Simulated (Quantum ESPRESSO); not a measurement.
# Li3SI (invented, antiperovskite type): band edges, effective masses and transport, part 4 of 6

How do electrons and holes move in Li3SI (invented, antiperovskite type)? Find the band edges, their curvature and the transport coefficients against doping.

Quantum ESPRESSO 7.5; DFT LDA, scalar-relativistic, plane waves, PseudoDojo norm-conserving pseudopotentials.

So far, gap on the ground-state mesh (eV): step 2 (a first look on a coarse mesh) 2.68; step 3 (relaxing cell and atoms, occupations fixed, SCF threshold …) 3.23. The relaxed cell has a = 4.610 Å (conventional setting).

## 6. Bands along a path

The levels are followed along a path through the zone.

A path through the symmetry points, for the eye.

The input, bands.in:

```
&CONTROL
  verbosity = 'high'
  calculation = 'bands'
  prefix      = 'x'
  outdir      = './tmp'
  pseudo_dir  = './pseudo'
/
&SYSTEM
  nbnd = 22
  ibrav       = 0
  nat         = 5
  ntyp        = 3
  ecutwfc     = 74.0
  occupations = 'fixed'
/
&ELECTRONS
  diago_full_acc = .true.
  diago_thr_init = 1.0d-9
  conv_thr         = 1.0d-12
  mixing_beta      = 0.7
  electron_maxstep = 100
/
ATOMIC_SPECIES
 I     126.9045  I.upf
 S      32.0600  S.upf
 Li      6.9400  Li.upf
CELL_PARAMETERS angstrom
     4.610377000    0.000000000    0.000000000
     0.000000000    4.610377000    0.000000000
     0.000000000    0.000000000    4.610377000
ATOMIC_POSITIONS crystal
 I      0.000000000   0.000000000   0.000000000
 S      0.500000000   0.500000000   0.500000000
 Li     0.500000000   0.500000000   0.000000000
 Li     0.500000000   0.000000000   0.500000000
 Li     0.000000000   0.500000000   0.500000000
K_POINTS crystal
 50
   0.000000000  0.000000000  0.000000000 1
   0.000000000  0.062500000  0.000000000 1
   0.000000000  0.125000000  0.000000000 1
   0.000000000  0.187500000  0.000000000 1
   0.000000000  0.250000000  0.000000000 1
   0.000000000  0.312500000  0.000000000 1
   0.000000000  0.375000000  0.000000000 1
   0.000000000  0.437500000  0.000000000 1
      [... 42 more points cut here ...]
```

Run with:

```bash
$ OMP_NUM_THREADS=1 mpirun -n 4 pw.x -nk 4 -in bands.in > bands.out
```

What it wrote:

```text
[banner, memory and clock lines left out]
Program PWSCF v.7.5

     Atomic positions and unit cell read from directory:
     ./tmp/x.save/

     Message from routine setup:
     using ibrav=0 with symmetry is DISCOURAGED, use correct ibrav instead

     G-vector sticks info

     bravais-lattice index     =            0
     lattice parameter (alat)  =       8.7123  a.u.
     unit-cell volume          =     661.3113 (a.u.)^3
     number of atoms/cell      =            5
     number of atomic types    =            3
     number of electrons       =        22.00
     number of Kohn-Sham states=           22
     kinetic-energy cutoff     =      74.0000  Ry
     charge density cutoff     =     296.0000  Ry
     Exchange-correlation= SLA  PW   NOGX NOGC
                           (   1   4   0   0   0   0   0)

     celldm(1)=   8.712350  celldm(2)=   0.000000  celldm(3)=   0.000000
     celldm(4)=   0.000000  celldm(5)=   0.000000  celldm(6)=   0.000000

     crystal axes: (cart. coord. in units of alat)
               a(1) = (   1.000000   0.000000   0.000000 )
               a(2) = (   0.000000   1.000000   0.000000 )
               a(3) = (   0.000000   0.000000   1.000000 )

     reciprocal axes: (cart. coord. in units 2 pi/alat)
               b(1) = (  1.000000  0.000000  0.000000 )
               b(2) = (  0.000000  1.000000  0.000000 )
               b(3) = (  0.000000  0.000000  1.000000 )

     PseudoPot. # 1 for I  read from file:
     ./pseudo/I.upf
     Pseudo is Norm-conserving + core correction, Zval =  7.0
     Using radial grid of 1182 points,  6 beta functions with:
                l(1) =   0
                l(2) =   0
                l(3) =   1
                l(4) =   1
                l(5) =   2
                l(6) =   2

     PseudoPot. # 2 for S  read from file:
     ./pseudo/S.upf
     Pseudo is Norm-conserving + core correction, Zval =  6.0
     Using radial grid of 1132 points,  6 beta functions with:
                l(1) =   0
                l(2) =   0
                l(3) =   1
                l(4) =   1
                l(5) =   2
                l(6) =   2

     PseudoPot. # 3 for Li read from file:
     ./pseudo/Li.upf
     Pseudo is Norm-conserving, Zval =  3.0
     Using radial grid of 1944 points,  4 beta functions with:
                l(1) =   0
                l(2) =   0
                l(3) =   1
                l(4) =   1

     atomic species   valence    mass     pseudopotential
     I                 7.00   126.90450     I ( 1.00)
     S                 6.00    32.06000     S ( 1.00)
     Li                3.00     6.94000     Li( 1.00)

     48 Sym. Ops., with inversion, found

   Cartesian axes

     site n.     atom                  positions (alat units)
         1        I      tau(   1) = (   0.0000000   0.0000000   0.0000000  )
         2        S      tau(   2) = (   0.5000000   0.5000000   0.5000000  )
         3        Li     tau(   3) = (   0.5000000   0.5000000   0.0000000  )
         4        Li     tau(   4) = (   0.5000000   0.0000000   0.5000000  )
         5        Li     tau(   5) = (   0.0000000   0.5000000   0.5000000  )

   Crystallographic axes

     site n.     atom                  positions (cryst. coord.)
         1        I      tau(   1) = (  0.0000000  0.0000000  0.0000000  )
         2        S      tau(   2) = (  0.5000000  0.5000000  0.5000000  )
         3        Li     tau(   3) = (  0.5000000  0.5000000  0.0000000  )
         4        Li     tau(   4) = (  0.5000000  0.0000000  0.5000000  )
         5        Li     tau(   5) = (  0.0000000  0.5000000  0.5000000  )

     number of k points=    50
                       cart. coord. in units 2pi/alat
        k(    1) = (   0.0000000   0.0000000   0.0000000), wk =   0.0400000
        k(    2) = (   0.0000000   0.0625000   0.0000000), wk =   0.0400000
        k(    3) = (   0.0000000   0.1250000   0.0000000), wk =   0.0400000
        k(    4) = (   0.0000000   0.1875000   0.0000000), wk =   0.0400000
        k(    5) = (   0.0000000   0.2500000   0.0000000), wk =   0.0400000
        k(    6) = (   0.0000000   0.3125000   0.0000000), wk =   0.0400000
        [...]

                       cryst. coord.
        k(    1) = (   0.0000000   0.0000000   0.0000000), wk =   0.0400000
        k(    2) = (   0.0000000   0.0625000   0.0000000), wk =   0.0400000
        k(    3) = (   0.0000000   0.1250000   0.0000000), wk =   0.0400000
        k(    4) = (   0.0000000   0.1875000   0.0000000), wk =   0.0400000
        k(    5) = (   0.0000000   0.2500000   0.0000000), wk =   0.0400000
        k(    6) = (   0.0000000   0.3125000   0.0000000), wk =   0.0400000
        [...]

     Dense  grid:    57051 G-vectors     FFT dimensions: (  48,  48,  48)

     Dynamical RAM for                 wfc:       2.39 MB

     Dynamical RAM for     wfc (w. buffer):       2.39 MB

     Dynamical RAM for           str. fact:       2.61 MB

     Dynamical RAM for           local pot:       0.00 MB

     Dynamical RAM for          nlocal pot:       6.51 MB

     Dynamical RAM for                qrad:       4.14 MB

     Dynamical RAM for          rho,v,vnew:       5.14 MB

     Dynamical RAM for           G-vectors:       3.70 MB

     Dynamical RAM for          h,s,v(r/c):       0.09 MB

     Dynamical RAM for          <psi|beta>:       0.02 MB

     Dynamical RAM for                 psi:       4.77 MB

     Dynamical RAM for                hpsi:       4.77 MB

     Dynamical RAM for      wfcinit/wfcrot:       4.78 MB

     The potential is recalculated from file :
     ./tmp/x.save/charge-density

     Starting wfcs are   14 randomized atomic wfcs +    8 random wfcs

     Band Structure Calculation
     Davidson diagonalization with overlap

     Computing kpt #:     1  of    13 on this pool

     Computing kpt #:     2  of    13 on this pool

     Computing kpt #:     3  of    13 on this pool

     Computing kpt #:     4  of    13 on this pool

     Computing kpt #:     5  of    13 on this pool

     Computing kpt #:     6  of    13 on this pool

     Computing kpt #:     7  of    13 on this pool

     Computing kpt #:     8  of    13 on this pool

     Computing kpt #:     9  of    13 on this pool

     Computing kpt #:    10  of    13 on this pool

     Computing kpt #:    11  of    13 on this pool

     Computing kpt #:    12  of    13 on this pool

     Computing kpt #:    13  of    13 on this pool

     ethr =  1.00E-09,  avg # of iterations = 37.4

     End of band structure calculation

          k = 0.0000 0.0000 0.0000 (  7123 PWs)   bands (ev):

   -40.9529 -40.9410 -40.9410  -9.2141  -7.6366   0.2499   0.2499   0.2499
     2.4031   2.4031   2.4031   6.4800   7.2212   7.2212  10.9671  10.9671
    10.9671  11.3600  11.3600  11.3600  12.6020  12.6020

          k = 0.0000 0.0625 0.0000 (  7091 PWs)   bands (ev):

   -40.9528 -40.9410 -40.9409  -9.2069  -7.6457   0.2509   0.2679   0.2679
     2.3369   2.3819   2.3819   6.5649   7.2254   7.3050  10.5891  10.5891
    10.9924  11.2918  11.8332  11.8332  12.4650  12.4650

          k = 0.0000 0.1250 0.0000 (  7088 PWs)   bands (ev):

   -40.9525 -40.9413 -40.9409  -9.1861  -7.6719   0.2542   0.3215   0.3215
     2.1618   2.3188   2.3188   6.7843   7.2374   7.5636  10.1647  10.1647
    11.0682  11.1173  12.1204  12.1204  12.4821  12.5438

          k = 0.0000 0.1875 0.0000 (  7076 PWs)   bands (ev):

   -40.9520 -40.9418 -40.9409  -9.1535  -7.7125   0.2609   0.4093   0.4093
     1.9281   2.2154   2.2154   7.0748   7.2561   7.9958   9.8382   9.8382
    10.8941  11.1942  11.6837  11.6837  12.3343  13.3414

     [... levels at further points cut ...]
          k = 0.5000 0.5000 0.0000 (  7120 PWs)   bands (ev):

   -40.9449 -40.9448 -40.9448  -8.8825  -7.9293  -0.5350  -0.5350   1.3461
     1.6531   2.6649   2.6649   5.8925   7.6131   7.7546   7.7546  11.4669
    11.6478  11.6478  12.1256  13.2772  13.2772  13.4419

     XML data file, pseudopotentials, collected wavefunctions
```

The job ended after 17 s (4 MPI ranks of Arm Neoverse V2, shared host; peak memory 0.08 GiB).

Electronic bands along the path, in eV, zero at the Fermi or highest occupied level of the dense run; v1 is the highest filled band, c1 the lowest empty one:

| point | v4 | v3 | v2 | v1 | c1 | c2 | c3 | c4 |
| --- | --- | --- | --- | --- | --- | --- | --- | --- |
| Γ | -2.42 | -0.26 | -0.26 | -0.26 | 3.81 | 4.56 | 4.56 | 8.30 |
| halfway | -2.14 | -0.98 | -0.59 | -0.59 | 4.61 | 4.74 | 5.90 | 6.96 |
| X | -1.51 | -1.51 | -1.27 | -1.27 | 4.68 | 5.81 | 7.02 | 7.02 |
| halfway | -1.42 | -1.15 | -0.64 | -0.43 | 4.08 | 5.71 | 5.83 | 5.91 |
| M | -1.32 | -1.01 | 0.00 | 0.00 | 3.23 | 4.95 | 5.09 | 5.09 |
| halfway | -1.89 | -1.38 | -0.75 | -0.18 | 4.24 | 5.83 | 5.94 | 6.27 |
| Γ | -2.42 | -0.26 | -0.26 | -0.26 | 3.81 | 4.56 | 4.56 | 8.30 |
| halfway | -2.29 | -0.74 | -0.67 | -0.67 | 5.02 | 5.66 | 5.66 | 6.14 |
| R | -2.48 | -1.39 | -1.39 | -1.39 | 6.78 | 6.78 | 6.78 | 7.27 |
| halfway | -1.96 | -1.45 | -0.55 | -0.28 | 4.51 | 5.06 | 5.83 | 6.69 |
| X | -1.51 | -1.51 | -1.27 | -1.27 | 4.68 | 5.81 | 7.02 | 7.02 |
| jump to R | -2.48 | -1.39 | -1.39 | -1.39 | 6.78 | 6.78 | 6.78 | 7.27 |
| halfway | -1.87 | -1.36 | -0.63 | -0.63 | 4.92 | 5.68 | 5.68 | 5.75 |
| M | -1.32 | -1.01 | 0.00 | 0.00 | 3.23 | 4.95 | 5.09 | 5.09 |

The path shows a direct gap of 3.23 eV (valence top at M, conduction bottom at M).

[end of part 4 of 6]

[Launcher and loader lines and one remark on files are left out of these logs.]

[Logs are printed without paths, hosts, clocks, repeated set-up lines and the standing remarks that a program may print on its own settings, such as how far it seeks lower states.]

[Hosts, paths, dates, database ids (printed as entryN), source tags and the programs' standing remarks are cut or masked in the printed files.]
